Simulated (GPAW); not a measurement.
# SiCCl2 (chair-type functionalised monolayer): sheet polarisability

What do local fields do to the response of SiCCl2 (chair-type functionalised monolayer)?

Calculated with GPAW 26.7.0; LDA and many-body steps on it, plane waves.

## (1) The structure

The cell holds 4 atoms: 1 C, 1 Si and 2 Cl. Its edges and angles: a = 3.207 Å, b = 3.207 Å, c = 15.300 Å, α = 90.0°, β = 90.0°, γ = 120.0°. Vacuum lies along c.

Coordinates:

```cif
data_structure
_symmetry_space_group_name_H-M 'P 1'
_symmetry_Int_Tables_number 1
_cell_length_a 3.2066
_cell_length_b 3.2066
_cell_length_c 15.3000
_cell_angle_alpha 90.000
_cell_angle_beta 90.000
_cell_angle_gamma 120.000
_cell_volume 136.24
loop_
_atom_site_label
_atom_site_type_symbol
_atom_site_fract_x
_atom_site_fract_y
_atom_site_fract_z
_atom_site_occupancy
C1 C 0.33333 0.66667 0.52631 1
Si2 Si 0.66667 0.33333 0.49039 1
Cl3 Cl 0.33333 0.66667 0.64462 1
Cl4 Cl 0.66667 0.33333 0.35774 1
```

The structure was relaxed with LDA. The runs that relaxed it are not among those shown.

## (2) Empty states on the mesh, 18×18×1 mesh, 181 bands

This step: GPAW 26.7.0; DFT, LDA, plane waves, PAW.

The sums over transitions need many empty states on a uniform mesh; this step solves for them.

File run.py:

```python
import json
import numpy as np
from gpaw.mpi import world
from gpaw import GPAW

calc = GPAW('gs.gpw').fixed_density(kpts={'size': (18, 18, 1), 'gamma': True},
    nbands=211,
    convergence={'bands': 181},
    txt='nscf.txt')
calc.write('full.gpw', mode='all')
res = {}
kpts = calc.get_ibz_k_points()
res['kpts'] = kpts
res['eigenvalues'] = [calc.get_eigenvalues(kpt=k) for k in range(len(kpts))]
res['n_electrons'] = calc.get_number_of_electrons()

if world.rank == 0:
    with open('result.json', 'w') as f:
        json.dump(res, f, default=lambda x: x.tolist())
```

Started as:

```
mpirun -n 4 gpaw python run.py
```

Numbers of over 12 decimals in the logs are rounded to 6 here.

The program printed:

```text
Diagonalizing LCAO Hamiltonian
Converting LCAO to pw mode
convergence criteria:
- Maximum integral of absolute [eigenst]ate change: 4e-08 eV^2 / valence electron
maximum number of iterations: 100

SCF iterations
|iter     |     time |      energy | eigst |  dens |
|iter:   1|  |             | +4.52 |       |
|iter:   2|  |             | +3.33 |       |
|iter:   3|  |             | +2.21 |       |
[...]
|iter:  14|  |             | -6.82 |       |
|iter:  15|  |             | -7.20 |       |
|iter:  16|  |             | -7.60c|       |
SCF steps: 16
  __  _  _
 | _ |_)|_||  |
 |__||  | ||/\| - 26.7.0

Input parameters:
  mode=PW(ecut=600.0),
  convergence={'bands': 181},
  gpts=array([20, 20, 90]),
  kpts=MonkhorstPack(size=(18, 18, 1), gamma=True),
  maxiter=100,
  nbands=211,
  occupations=Occupations(name='fermi-dirac', width=0.001, fixmagmom=False),
  parallel={},
  xc=XC(name='LDA')
# Writing to full.gpw (mode='all')
  [... matrices ...]

timing:  # [seconds]
  Total: 0.183  # ━━━━━━━━━━━━━━━━━━━━━━━━━━━━━━━━━━━━━━━━━━━━━━━━━━━━━━━━━━━
```

Run time: 5.3 min. Hardware: 4 MPI ranks of Arm Neoverse V1, shared host; peak memory 1.6 GiB.

Numbers from this step:

```
gap                                                           : 2.093 eV
k of the valence top                                          : 0, 0, 0
k of the conduction bottom                                    : 0, 0, 0
least direct gap                                              : 2.093 eV
k points computed                                             : 37
lowest point of the top converged band, above the valence top : 63.7748 eV
```

On this mesh the gap is 2.093 eV.

## (3) RPA response

The response function is computed on a frequency grid, with local fields up to the given cutoff.

This step: linear response, RPA, on LDA, plane waves, PAW.

File run.py:

```python
import json
import numpy as np
from gpaw.mpi import world
from gpaw.response.df import DielectricFunction

df = DielectricFunction('full.gpw',
    ecut=50,
    nbands=181,
    eta=0.2,
    frequencies={'type': 'nonlinear', 'domega0': 0.05, 'omega2': 10.0},
    intraband=False,
    truncation='2D',
    txt='df.txt')
res = {'optical': {}, 'eels': []}
for d in 'x':
    y0, y = df.get_polarizability(direction=d, xc='RPA', filename=None)
    res['optical'][d] = [y0.real, y0.imag, y.real, y.imag]
res['w'] = df.get_frequencies()
for q_c in [[0.0555555556, 0, 0], [0.2222222222, 0, 0], [0.5, 0, 0], [0.7777777778, 0, 0], [1.2222222222, 0, 0]]:
    res['eels'].append(df.get_eels_spectrum(q_c=q_c, xc='RPA', filename=None))

if world.rank == 0:
    with open('result.json', 'w') as f:
        json.dump(res, f, default=lambda x: x.tolist())
```

Started as:

```
mpirun -n 4 gpaw python run.py
```

The program printed:

```text
Using integrator: PointIntegrator
NonLinearFrequencyDescriptor(from 0.000 to 84.961 eV, 377 points)
Nonperiodic BCs:  [False False  True]
Using integrator: PointIntegrator
NonLinearFrequencyDescriptor(from 0.000 to 84.961 eV, 377 points)
Nonperiodic BCs:  [False False  True]

Calculating chi0 body with:
    Ground state adapter containing:
    Number of spins: 1
    Number of kpoints: 324
    Number of irreducible kpoints: 37
    Number of completely occupied states: 11
    Number of partially occupied states: 11
    Occupied states memory: 6.04248046875 M / cpu

    Linear response parametrization:
    q_c: [0.0, 0.0, 0.0]
    Number of frequency points: 377
    Planewave cutoff: 50.0
    Number of bands: 181
    Number of planewaves: 95
    Broadening (eta): 0.2
    comm.size: 4
    kncomm.size: 4
    blockcomm.size: 1

    Memory estimate of potentially large arrays:
        chi0_wGG: 51.916885 M / cpu
Integrating chi0 body.

Symmetries of q_c:
    Direct symmetries (Uq -> q): 6
    Indirect symmetries (TUq -> q): 6
In total 12 allowed symmetries.

  [... matrices ...]
37 groups of equivalent kpoints. 88.580247% reduction.

Integral kind: spectral function

Calculating chi0 optical extensions with:
    Ground state adapter containing:
    Number of spins: 1
    Number of kpoints: 324
    Number of irreducible kpoints: 37
    Number of completely occupied states: 11
    Number of partially occupied states: 11
    Occupied states memory: 6.04248046875 M / cpu

    Linear response parametrization:
    Number of frequency points: 377
    Planewave cutoff: 50.0
    Number of bands: 181
    Number of planewaves: 95
    Broadening (eta): 0.2
Integrating chi0 head and wings.

Symmetries of q_c:
    Direct symmetries (Uq -> q): 6
    Indirect symmetries (TUq -> q): 6
In total 12 allowed symmetries.

  [... matrices ...]
37 groups of equivalent kpoints. 88.580247% reduction.

Integral kind: spectral function wings

Calculating chi0 body with:
    Ground state adapter containing:
    Number of spins: 1
    Number of kpoints: 324
    Number of irreducible kpoints: 37
    Number of completely occupied states: 11
    Number of partially occupied states: 11
    Occupied states memory: 6.04248046875 M / cpu

    Linear response parametrization:
    q_c: [0.0555555556, 0.0, 0.0]
    Number of frequency points: 377
    Planewave cutoff: 50.0
    Number of bands: 181
    Number of planewaves: 101
    Broadening (eta): 0.2
    comm.size: 4
    kncomm.size: 4
    blockcomm.size: 1

    Memory estimate of potentially large arrays:
        chi0_wGG: 58.681900 M / cpu
Integrating chi0 body.

Symmetries of q_c:
    Direct symmetries (Uq -> q): 2
    Indirect symmetries (TUq -> q): 0
In total 2 allowed symmetries.

  [... matrices ...]
171 groups of equivalent kpoints. 47.222222% reduction.

Integral kind: spectral function

[... 4 further calls ...]
```

Elapsed: 3.7 min, on 4 MPI ranks; peak memory 2.2 GiB; 15 min of CPU time.

This step gave:

```
static polarisability of the sheet (Å) : 1.793
the same without local fields          : 2.037
```

The static value is 1.79.

RPA, broadening 0.2 eV. The Im polarisability of the sheet by photon energy; read off at these points:

```
photon energy (eV)  xx, no local fields (Å)  xx, local fields (Å)
               0.0                        0                     0
               1.0                   0.0152                0.0145
               2.0                   0.0421                0.0412
               3.0                    0.300                 0.308
               4.0                    0.428                 0.476
               5.0                    0.511                 0.558
               6.0                     1.24                  1.21
               7.0                     3.82                  3.55
               8.0                     2.42                  2.08
               9.0                     3.04                  2.42
              10.0                     3.56                  2.46
              10.2                     3.69                  2.59
              11.0                     3.48                  2.48
              12.0                     2.61                  1.76
              13.0                     2.31                  1.54
              14.0                     1.67                  1.61
              15.0                     1.07                  1.08
              16.0                    0.879                 0.901
              17.0                    0.672                 0.746
              18.0                    0.504                 0.618
              19.0                    0.382                 0.472
              20.0                    0.335                 0.393
              21.0                    0.271                 0.397
              22.0                    0.248                 0.356
              23.0                    0.174                 0.308
              24.0                    0.143                 0.279
              25.0                    0.120                 0.237
              26.0                    0.108                 0.193
              27.0                   0.0948                 0.182
              28.0                   0.0690                 0.157
              29.0                   0.0616                 0.131
              30.0                   0.0503                 0.124
              31.0                   0.0468                 0.114
              32.0                   0.0429                0.0975
              33.0                   0.0355                0.0893
              34.0                   0.0315                0.0799
              35.0                   0.0286                0.0661
              36.0                   0.0273                0.0566
              37.0                   0.0264                0.0525
              38.0                   0.0247                0.0450
              39.0                   0.0246                0.0414
```

## (4) RPA response, local-field cutoff (18×18×1 mesh, 181 bands, screening to 15 eV, broadening 0.2 eV)

run.py: that of step 3 with these lines changed.

```diff
@@ -6,3 +6,3 @@
 df = DielectricFunction('full.gpw',
-    ecut=50,
+    ecut=15,
     nbands=181,
@@ -18,3 +18,3 @@
 res['w'] = df.get_frequencies()
-for q_c in [[0.0555555556, 0, 0], [0.2222222222, 0, 0], [0.5, 0, 0], [0.7777777778, 0, 0], [1.2222222222, 0, 0]]:
+for q_c in [[0.5, 0, 0]]:
     res['eels'].append(df.get_eels_spectrum(q_c=q_c, xc='RPA', filename=None))
```

Started as:

```
mpirun -n 4 gpaw python run.py
```

The program printed:

```text
Using integrator: PointIntegrator
NonLinearFrequencyDescriptor(from 0.000 to 84.961 eV, 377 points)
Nonperiodic BCs:  [False False  True]
Using integrator: PointIntegrator
NonLinearFrequencyDescriptor(from 0.000 to 84.961 eV, 377 points)
Nonperiodic BCs:  [False False  True]

Calculating chi0 body with:
    Ground state adapter containing:
    Number of spins: 1
    Number of kpoints: 324
    Number of irreducible kpoints: 37
    Number of completely occupied states: 11
    Number of partially occupied states: 11
    Occupied states memory: 6.04248046875 M / cpu

    Linear response parametrization:
    q_c: [0.0, 0.0, 0.0]
    Number of frequency points: 377
    Planewave cutoff: 15.0
    Number of bands: 181
    Number of planewaves: 9
    Broadening (eta): 0.2
    comm.size: 4
    kncomm.size: 4
    blockcomm.size: 1

    Memory estimate of potentially large arrays:
        chi0_wGG: 0.465958 M / cpu
Integrating chi0 body.

Symmetries of q_c:
    Direct symmetries (Uq -> q): 6
    Indirect symmetries (TUq -> q): 6
In total 12 allowed symmetries.

  [... matrices ...]
37 groups of equivalent kpoints. 88.580247% reduction.

Integral kind: spectral function

Calculating chi0 optical extensions with:
    Ground state adapter containing:
    Number of spins: 1
    Number of kpoints: 324
    Number of irreducible kpoints: 37
    Number of completely occupied states: 11
    Number of partially occupied states: 11
    Occupied states memory: 6.04248046875 M / cpu

    Linear response parametrization:
    Number of frequency points: 377
    Planewave cutoff: 15.0
    Number of bands: 181
    Number of planewaves: 9
    Broadening (eta): 0.2
Integrating chi0 head and wings.

Symmetries of q_c:
    Direct symmetries (Uq -> q): 6
    Indirect symmetries (TUq -> q): 6
In total 12 allowed symmetries.

  [... matrices ...]
37 groups of equivalent kpoints. 88.580247% reduction.

Integral kind: spectral function wings

Calculating chi0 body with:
    Ground state adapter containing:
    Number of spins: 1
    Number of kpoints: 324
    Number of irreducible kpoints: 37
    Number of completely occupied states: 11
    Number of partially occupied states: 11
    Occupied states memory: 6.04248046875 M / cpu

    Linear response parametrization:
    q_c: [0.5, 0.0, 0.0]
    Number of frequency points: 377
    Planewave cutoff: 15.0
    Number of bands: 181
    Number of planewaves: 16
    Broadening (eta): 0.2
    comm.size: 4
    kncomm.size: 4
    blockcomm.size: 1

    Memory estimate of potentially large arrays:
        chi0_wGG: 1.47265625 M / cpu
Integrating chi0 body.

Symmetries of q_c:
    Direct symmetries (Uq -> q): 2
    Indirect symmetries (TUq -> q): 2
In total 4 allowed symmetries.

  [... matrices ...]
91 groups of equivalent kpoints. 71.913580% reduction.

Integral kind: spectral function
```

Elapsed: 41 s, on 4 MPI ranks; peak memory 1.6 GiB.

Numbers from this step:

- static polarisability of the sheet (Å): 2.037
- the same without local fields: 2.037

The static value is 2.04.

RPA, broadening 0.2 eV. Im polarisability of the sheet against photon energy; read off at these points:

```
photon energy (eV)  xx, no local fields (Å)  xx, local fields (Å)
               0.0                        0                     0
               1.0                   0.0152                0.0152
               2.0                   0.0421                0.0421
               3.0                    0.300                 0.300
               4.0                    0.428                 0.428
               5.0                    0.511                 0.511
               6.0                     1.24                  1.24
               7.0                     3.82                  3.82
               8.0                     2.42                  2.42
               9.0                     3.04                  3.04
              10.0                     3.56                  3.56
              10.2                     3.69                  3.69
              11.0                     3.48                  3.48
              12.0                     2.61                  2.61
              13.0                     2.31                  2.31
              14.0                     1.67                  1.67
              15.0                     1.07                  1.07
              16.0                    0.879                 0.879
              17.0                    0.672                 0.672
              18.0                    0.504                 0.504
              19.0                    0.382                 0.382
              20.0                    0.335                 0.335
              21.0                    0.271                 0.271
              22.0                    0.248                 0.248
              23.0                    0.174                 0.174
              24.0                    0.143                 0.143
              25.0                    0.120                 0.120
              26.0                    0.108                 0.108
              27.0                   0.0948                0.0948
              28.0                   0.0690                0.0690
              29.0                   0.0616                0.0616
              30.0                   0.0503                0.0503
              31.0                   0.0468                0.0468
              32.0                   0.0429                0.0429
              33.0                   0.0355                0.0355
              34.0                   0.0315                0.0315
              35.0                   0.0286                0.0286
              36.0                   0.0273                0.0273
              37.0                   0.0264                0.0264
              38.0                   0.0247                0.0247
              39.0                   0.0246                0.0246
```

(Continued in part 2 of 2.)

[Paths, hosts, dates, memory and timing lines, banners, echoed tables and standing remarks are left out of the program output.]

[Logs are printed without paths, hosts, clocks, repeated set-up lines and the standing remarks that a program may print on its own settings, such as how far it seeks lower states.]

[Runs of the session that timed out or met a known fault of the program may be left out.]

[Hosts, paths, dates, database ids (printed as entryN), source tags and the programs' standing remarks are cut or masked in the printed files.]
